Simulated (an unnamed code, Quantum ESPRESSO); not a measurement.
# Band line-up of the CdS/ZnSe(110) superlattice, 5 + 5 layers, a = 5.723 Å, part 3 of 7

Aim: valence and conduction offsets of the CdS/ZnSe(110) superlattice, 5 + 5 layers, a = 5.723 Å from the line-up of mean potentials.

Quantum ESPRESSO 7.5; plane-wave DFT, LDA, GBRV ultrasoft pseudopotentials; cross-check by the unnamed code with PAW datasets.

So far. Step 3 (Self-consistent run of bulk CdS): The run needed 8 iterations to bring the estimated error under 1e-07 Ry.

## 7. SCF with pw.x of bulk ZnSe

System of this step: ZnSe, zinc blende at a = 5.723 Å. The structure is cubic, space group F-43m (No. 216). Conventional cell: a = 5.723 Å, b = 5.723 Å, c = 5.723 Å, α = 90.00°, β = 90.00°, γ = 90.00°. Nearest to Zn lie 4 Se at 2.48 Å. Nearest to Se lie 4 Zn at 2.48 Å. Farther neighbours and most contacts between anions are not listed.

Contents of b.in:

```
&control
  prefix = 'b'
  outdir = './out'
  pseudo_dir = './pseudo'
  calculation = 'scf'
  tprnfor = .true.
/
&system
  ibrav = 0
  nat = 4
  ntyp = 2
  ecutwfc = 40
  ecutrho = 200
  occupations = 'smearing'
  smearing = 'fd'
  degauss = 0.002
/
&electrons
  conv_thr = 1e-07
  mixing_beta = 0.5
  electron_maxstep = 120
/
ATOMIC_SPECIES
  Zn  65.3800  zn_lda_v1.uspp.F.UPF
  Se  78.9710  se_lda_v1.uspp.F.UPF
CELL_PARAMETERS angstrom
  5.72300000000000 0.00000000000000 0.00000000000000
  0.00000000000000 4.04677210873061 0.00000000000000
  0.00000000000000 0.00000000000000 4.04677210873061
ATOMIC_POSITIONS crystal
  Zn  0.000000000000 0.000000000000 0.000000000000
  Se  0.250000000000 0.500000000000 0.000000000000
  Zn  0.500000000000 0.500000000000 0.500000000000
  Se  0.750000000000 0.000000000000 0.500000000000
K_POINTS automatic
  6 8 8 0 0 0
```

On the command line:

```console
> OMP_NUM_THREADS=1 mpirun -n 4 pw.x -nk 4 -in b.in > b.out
```

Log:

```text
[banner, memory and clock lines left out]
Program PWSCF v.7.5 starts

          URL

     Found identity + ( -0.5000 -0.5000 -0.5000) symmetry
     This is a supercell, fractional translations are disabled
     Message from routine setup:
     using ibrav=0 with symmetry is DISCOURAGED, use correct ibrav instead

     G-vector sticks info

     bravais-lattice index     =            0
     lattice parameter (alat)  =      10.8149  a.u.
     unit-cell volume          =     632.4670 (a.u.)^3
     number of atoms/cell      =            4
     number of atomic types    =            2
     number of electrons       =        52.00
     number of Kohn-Sham states=           31
     kinetic-energy cutoff     =      40.0000  Ry
     charge density cutoff     =     200.0000  Ry
     scf convergence threshold =      1.0E-07
     mixing beta               =       0.5000
     number of iterations used =            8  plain     mixing
     Exchange-correlation= SLA  PZ   NOGX NOGC
                           (   1   1   0   0   0   0   0)

     celldm(1)=  10.814903  celldm(2)=   0.000000  celldm(3)=   0.000000
     celldm(4)=   0.000000  celldm(5)=   0.000000  celldm(6)=   0.000000

     crystal axes: (cart. coord. in units of alat)
               a(1) = (   1.000000   0.000000   0.000000 )
               a(2) = (   0.000000   0.707107   0.000000 )
               a(3) = (   0.000000   0.000000   0.707107 )

     reciprocal axes: (cart. coord. in units 2 pi/alat)
               b(1) = (  1.000000  0.000000  0.000000 )
               b(2) = (  0.000000  1.414214  0.000000 )
               b(3) = (  0.000000  0.000000  1.414214 )

     PseudoPot. # 1 for Zn read from file:
     ./pseudo/zn_lda_v1.uspp.F.UPF
     Pseudo is Ultrasoft, Zval = 20.0
     Generated by new atomic code, or converted to UPF format
     Using radial grid of  943 points,  6 beta functions with:
                l(1) =   0
                l(2) =   0
                l(3) =   1
                l(4) =   1
                l(5) =   2
                l(6) =   2
     Q(r) pseudized with  8 coefficients,  rinner =    1.100   1.100   1.100
                                                       1.100   1.100

     PseudoPot. # 2 for Se read from file:
     ./pseudo/se_lda_v1.uspp.F.UPF
     Pseudo is Ultrasoft + core correction, Zval =  6.0
     Generated by new atomic code, or converted to UPF format
     Using radial grid of  877 points,  6 beta functions with:
                l(1) =   0
                l(2) =   0
                l(3) =   1
                l(4) =   1
                l(5) =   2
                l(6) =   2
     Q(r) pseudized with  8 coefficients,  rinner =    1.300   1.300   1.300
                                                       1.300   1.300

     atomic species   valence    mass     pseudopotential
     Zn               20.00    65.38000     Zn( 1.00)
     Se                6.00    78.97100     Se( 1.00)

      8 Sym. Ops. (no inversion) found

   Cartesian axes

     site n.     atom                  positions (alat units)
         1        Zn     tau(   1) = (   0.0000000   0.0000000   0.0000000  )
         2        Se     tau(   2) = (   0.2500000   0.3535534   0.0000000  )
         3        Zn     tau(   3) = (   0.5000000   0.3535534   0.3535534  )
         4        Se     tau(   4) = (   0.7500000   0.0000000   0.3535534  )

     number of k points=    60  Fermi-Dirac smearing, width (Ry)=  0.0020
                       cart. coord. in units 2pi/alat
        k(    1) = (   0.0000000   0.0000000   0.0000000), wk =   0.0052083
        k(    2) = (   0.0000000   0.0000000   0.1767767), wk =   0.0208333
        k(    3) = (   0.0000000   0.0000000   0.3535534), wk =   0.0208333
        k(    4) = (   0.0000000   0.0000000   0.5303301), wk =   0.0208333
        k(    5) = (   0.0000000   0.0000000  -0.7071068), wk =   0.0104167
        k(    6) = (   0.0000000   0.1767767   0.1767767), wk =   0.0208333
        k(    7) = (   0.0000000   0.1767767   0.3535534), wk =   0.0416667
        k(    8) = (   0.0000000   0.1767767   0.5303301), wk =   0.0416667
        k(    9) = (   0.0000000   0.1767767  -0.7071068), wk =   0.0208333
        k(   10) = (   0.0000000   0.3535534   0.3535534), wk =   0.0208333
        k(   11) = (   0.0000000   0.3535534   0.5303301), wk =   0.0416667
        k(   12) = (   0.0000000   0.3535534  -0.7071068), wk =   0.0208333
        k(   13) = (   0.0000000   0.5303301   0.5303301), wk =   0.0208333
        k(   14) = (   0.0000000   0.5303301  -0.7071068), wk =   0.0208333
        k(   15) = (   0.0000000  -0.7071068  -0.7071068), wk =   0.0052083
        k(   16) = (   0.1666667   0.0000000   0.0000000), wk =   0.0104167
        k(   17) = (   0.1666667   0.0000000   0.1767767), wk =   0.0416667
        k(   18) = (   0.1666667   0.0000000   0.3535534), wk =   0.0416667
        k(   19) = (   0.1666667   0.0000000   0.5303301), wk =   0.0416667
        k(   20) = (   0.1666667   0.0000000  -0.7071068), wk =   0.0208333
        k(   21) = (   0.1666667   0.1767767   0.1767767), wk =   0.0416667
        k(   22) = (   0.1666667   0.1767767   0.3535534), wk =   0.0833333
        k(   23) = (   0.1666667   0.1767767   0.5303301), wk =   0.0833333
        k(   24) = (   0.1666667   0.1767767  -0.7071068), wk =   0.0416667
        k(   25) = (   0.1666667   0.3535534   0.3535534), wk =   0.0416667
        k(   26) = (   0.1666667   0.3535534   0.5303301), wk =   0.0833333
        k(   27) = (   0.1666667   0.3535534  -0.7071068), wk =   0.0416667
        k(   28) = (   0.1666667   0.5303301   0.5303301), wk =   0.0416667
        k(   29) = (   0.1666667   0.5303301  -0.7071068), wk =   0.0416667
        k(   30) = (   0.1666667  -0.7071068  -0.7071068), wk =   0.0104167
        k(   31) = (   0.3333333   0.0000000   0.0000000), wk =   0.0104167
        k(   32) = (   0.3333333   0.0000000   0.1767767), wk =   0.0416667
        k(   33) = (   0.3333333   0.0000000   0.3535534), wk =   0.0416667
        k(   34) = (   0.3333333   0.0000000   0.5303301), wk =   0.0416667
        k(   35) = (   0.3333333   0.0000000  -0.7071068), wk =   0.0208333
        k(   36) = (   0.3333333   0.1767767   0.1767767), wk =   0.0416667
        k(   37) = (   0.3333333   0.1767767   0.3535534), wk =   0.0833333
        k(   38) = (   0.3333333   0.1767767   0.5303301), wk =   0.0833333
        k(   39) = (   0.3333333   0.1767767  -0.7071068), wk =   0.0416667
        k(   40) = (   0.3333333   0.3535534   0.3535534), wk =   0.0416667
        k(   41) = (   0.3333333   0.3535534   0.5303301), wk =   0.0833333
[...]
4.2800   4.3694   9.3974   9.6103  10.9159  11.6002  12.1667

          k = 0.3333 0.3536-0.7071 (  2700 PWs)   bands (ev):

  -118.7328-118.7328 -73.3647 -73.3647 -73.3646 -73.3646 -73.3646 -73.3646
    -6.6298  -6.6298  -0.8132  -0.8132  -0.7577  -0.7577  -0.6282  -0.6282
    -0.5450  -0.5450  -0.4021  -0.4021   0.9790   0.9790   3.2742   3.2742
     4.1959   4.1959   9.3453   9.3453  11.2402  11.2402  12.9168

          k = 0.3333 0.5303 0.5303 (  2699 PWs)   bands (ev):

  -118.7328-118.7328 -73.3647 -73.3647 -73.3647 -73.3646 -73.3646 -73.3646
    -6.6192  -6.5340  -0.8069  -0.8044  -0.7528  -0.7239  -0.6574  -0.6166
    -0.5533  -0.5457  -0.4440  -0.3234   1.0193   1.2891   2.5997   3.1349
     3.8407   3.9997   9.3007  10.2122  10.2915  11.4743  12.2455

          k = 0.3333 0.5303-0.7071 (  2698 PWs)   bands (ev):

  -118.7328-118.7328 -73.3647 -73.3647 -73.3646 -73.3646 -73.3646 -73.3646
    -6.5360  -6.5360  -0.8048  -0.8048  -0.7230  -0.7230  -0.6366  -0.6366
    -0.5486  -0.5486  -0.3479  -0.3479   1.0497   1.0497   2.8934   2.8934
     3.6855   3.6855   9.6064   9.6064  10.8406  10.8407  13.0291

          k = 0.3333-0.7071-0.7071 (  2696 PWs)   bands (ev):

  -118.7328-118.7328 -73.3647 -73.3647 -73.3646 -73.3646 -73.3646 -73.3646
    -6.4956  -6.4956  -0.8024  -0.8024  -0.7069  -0.7069  -0.6367  -0.6367
    -0.5510  -0.5510  -0.3148  -0.3148   1.0072   1.0072   3.1038   3.1038
     3.1879   3.1879   9.9827   9.9827  10.2619  10.2619  13.6685

          k =-0.5000 0.0000 0.0000 (  2710 PWs)   bands (ev):

  -118.7328-118.7328 -73.3646 -73.3646 -73.3646 -73.3646 -73.3646 -73.3646
    -7.0366  -7.0366  -0.9017  -0.9017  -0.8002  -0.8002  -0.8002  -0.8002
    -0.5883  -0.5883  -0.5424  -0.5424   2.7320   2.7320   4.4472   4.4472
     4.4472   4.4472   9.3599   9.3599   9.5043   9.5043  13.4967

          k =-0.5000 0.0000 0.1768 (  2694 PWs)   bands (ev):

  -118.7328-118.7328 -73.3647 -73.3646 -73.3646 -73.3646 -73.3646 -73.3646
    -6.9974  -6.9974  -0.8780  -0.8780  -0.8031  -0.8031  -0.7917  -0.7917
    -0.5805  -0.5805  -0.5435  -0.5435   2.4166   2.4166   4.3991   4.3991
     4.4972   4.4972   9.2742   9.2742  10.1078  10.1078  12.6475

          k =-0.5000 0.0000 0.3536 (  2708 PWs)   bands (ev):

  -118.7328-118.7328 -73.3647 -73.3647 -73.3646 -73.3646 -73.3646 -73.3646
    -6.8992  -6.8992  -0.8395  -0.8395  -0.8105  -0.8105  -0.7280  -0.7280
    -0.5614  -0.5614  -0.5458  -0.5458   1.6577   1.6577   4.4779   4.4779
     4.6231   4.6231   8.8313   8.8313  11.2511  11.2511  12.6177

          k =-0.5000 0.0000 0.5303 (  2698 PWs)   bands (ev):

  -118.7328-118.7328 -73.3647 -73.3647 -73.3646 -73.3646 -73.3646 -73.3646
    -6.7953  -6.7953  -0.8254  -0.8254  -0.8182  -0.8182  -0.5827  -0.5827
    -0.5476  -0.5476  -0.5254  -0.5254   0.8964   0.8964   4.6919   4.6919
     4.7576   4.7576   8.2302   8.2302  11.7477  11.7477  12.1528

          k =-0.5000 0.0000-0.7071 (  2700 PWs)   bands (ev):

  -118.7328-118.7328 -73.3647 -73.3647 -73.3646 -73.3646 -73.3646 -73.3646
    -6.7505  -6.7505  -0.8215  -0.8215  -0.8215  -0.8215  -0.5482  -0.5482
    -0.5482  -0.5482  -0.4186  -0.4186   0.5351   0.5351   4.8161   4.8161
     4.8162   4.8162   7.9445   7.9445  11.9442  11.9443  11.9443

          k =-0.5000 0.1768 0.1768 (  2694 PWs)   bands (ev):

  -118.7328-118.7328 -73.3647 -73.3647 -73.3646 -73.3646 -73.3646 -73.3646
    -6.9586  -6.9586  -0.8554  -0.8554  -0.8078  -0.8078  -0.7786  -0.7786
    -0.5776  -0.5776  -0.5419  -0.5419   2.2492   2.2492   3.9703   3.9703
     4.7559   4.7559   9.5114   9.5114  10.3854  10.3854  12.2379

          k =-0.5000 0.1768 0.3536 (  2712 PWs)   bands (ev):

  -118.7328-118.7328 -73.3647 -73.3647 -73.3646 -73.3646 -73.3646 -73.3646
    -6.8617  -6.8617  -0.8235  -0.8235  -0.8105  -0.8105  -0.7123  -0.7123
    -0.5708  -0.5708  -0.5348  -0.5348   1.6648   1.6648   3.8135   3.8135
     4.8568   4.8568   9.2295   9.2295  11.3915  11.3916  12.2376

          k =-0.5000 0.1768 0.5303 (  2718 PWs)   bands (ev):

  -118.7328-118.7328 -73.3647 -73.3647 -73.3646 -73.3646 -73.3646 -73.3646
    -6.7593  -6.7593  -0.8171  -0.8171  -0.8088  -0.8088  -0.5897  -0.5897
    -0.5612  -0.5612  -0.4972  -0.4972   0.9644   0.9644   4.0194   4.0194
     4.7955   4.7955   8.7751   8.7751  11.5879  11.5881  12.3055

          k =-0.5000 0.1768-0.7071 (  2708 PWs)   bands (ev):

  -118.7328-118.7328 -73.3647 -73.3647 -73.3646 -73.3646 -73.3646 -73.3646
    -6.7151  -6.7151  -0.8177  -0.8177  -0.8064  -0.8064  -0.5674  -0.5674
    -0.5500  -0.5500  -0.4033  -0.4033   0.6256   0.6256   4.2240   4.2240
     4.6689   4.6689   8.5911   8.5911  11.5125  11.5125  12.2980

          k =-0.5000 0.3536 0.3536 (  2720 PWs)   bands (ev):

  -118.7328-118.7328 -73.3647 -73.3647 -73.3646 -73.3646 -73.3646 -73.3646
    -6.7680  -6.7680  -0.8095  -0.8095  -0.7945  -0.7945  -0.6564  -0.6564
    -0.5757  -0.5757  -0.5157  -0.5157   1.5365   1.5365   3.1806   3.1806
     4.7753   4.7753   9.5563   9.5563  11.8382  11.8382  12.2293

          k =-0.5000 0.3536 0.5303 (  2698 PWs)   bands (ev):

  -118.7328-118.7328 -73.3647 -73.3647 -73.3646 -73.3646 -73.3646 -73.3646
    -6.6694  -6.6694  -0.8056  -0.8056  -0.7786  -0.7786  -0.6033  -0.6033
    -0.5624  -0.5624  -0.4483  -0.4483   1.1082   1.1082   3.1445   3.1445
     4.4691   4.4691   9.5869   9.5869  11.3908  11.3909  12.6580

          k =-0.5000 0.3536-0.7071 (  2712 PWs)   bands (ev):

  -118.7328-118.7328 -73.3647 -73.3647 -73.3646 -73.3646 -73.3646 -73.3646
    -6.6269  -6.6269  -0.8046  -0.8046  -0.7725  -0.7725  -0.5932  -0.5932
    -0.5580  -0.5580  -0.3696  -0.3696   0.8474   0.8474   3.2953   3.2953
     4.2393   4.2393   9.6409   9.6409  11.0750  11.0750  12.8614

          k =-0.5000 0.5303 0.5303 (  2696 PWs)   bands (ev):

  -118.7328-118.7328 -73.3647 -73.3647 -73.3647 -73.3646 -73.3646 -73.3646
    -6.5749  -6.5749  -0.7936  -0.7936  -0.7512  -0.7512  -0.6024  -0.6024
    -0.5678  -0.5678  -0.3722  -0.3722   1.1165   1.1165   2.7439   2.7439
     3.9553   3.9553  10.1019  10.1019  11.4663  11.4663  12.1888

          k =-0.5000 0.5303-0.7071 (  2684 PWs)   bands (ev):

  -118.7328-118.7328 -73.3647 -73.3647 -73.3646 -73.3646 -73.3646 -73.3646
    -6.5342  -6.5342  -0.7907  -0.7907  -0.7371  -0.7371  -0.5973  -0.5973
    -0.5756  -0.5756  -0.3206  -0.3206   1.0227   1.0227   2.8034   2.8034
     3.6215   3.6215  10.4350  10.4350  11.1182  11.1182  12.3935

          k =-0.5000-0.7071-0.7071 (  2696 PWs)   bands (ev):

  -118.7328-118.7328 -73.3647 -73.3647 -73.3647 -73.3647 -73.3646 -73.3646
    -6.4945  -6.4945  -0.7875  -0.7875  -0.7161  -0.7161  -0.5938  -0.5938
    -0.5894  -0.5894  -0.2884  -0.2884   1.0333   1.0333   2.9648   2.9648
     3.0815   3.0815  10.9519  10.9519  10.9920  10.9920  12.3831

     the Fermi energy is     6.1250 ev

!    total energy              =   -1009.04312171 Ry
     estimated scf accuracy    <          1.5E-09 Ry
     smearing contrib. (-TS)   =      -0.00000000 Ry
     internal energy E=F+TS    =   -1009.04312171 Ry

     The total energy is F=E-TS. E is the sum of the following terms:
     one-electron contribution =    -946.77020308 Ry
     hartree contribution      =     484.62723008 Ry
     xc contribution           =    -141.63260706 Ry
     ewald contribution        =    -405.26754165 Ry

     convergence has been achieved in   9 iterations

     Forces acting on atoms (cartesian axes, Ry/au):

     atom    1 type  1   force =     0.00000000    0.00000000    0.00000000
     atom    2 type  2   force =    -0.00000042    0.00000000    0.00000000
     atom    3 type  1   force =     0.00000000    0.00000000    0.00000000
     atom    4 type  2   force =     0.00000042    0.00000000    0.00000000

     Total force =     0.000001     Total SCF correction =     0.000004
     SCF correction compared to forces is large: reduce conv_thr to get better values

     XML data file, charge density, pseudopotentials, collected wavefunctions

```

Read from the output:

| Quantity | Value |
| --- | --- |
| free energy | -13728.7311 eV |
| Fermi energy | 6.125 eV |

[end of part 3 of 7]

[Logs are printed without paths, hosts, clocks, repeated set-up lines and the standing remarks that a program may print on its own settings, such as how far it seeks lower states.]

[Hosts, paths, dates, database ids (printed as entryN), source tags and the programs' standing remarks are cut or masked in the printed files.]

[Maps of the electrostatic potential energy from the unnamed code leave out the sawtooth potential of an applied field or a dipole correction, so their vacuum need not be flat; planar profiles and work functions include it.]
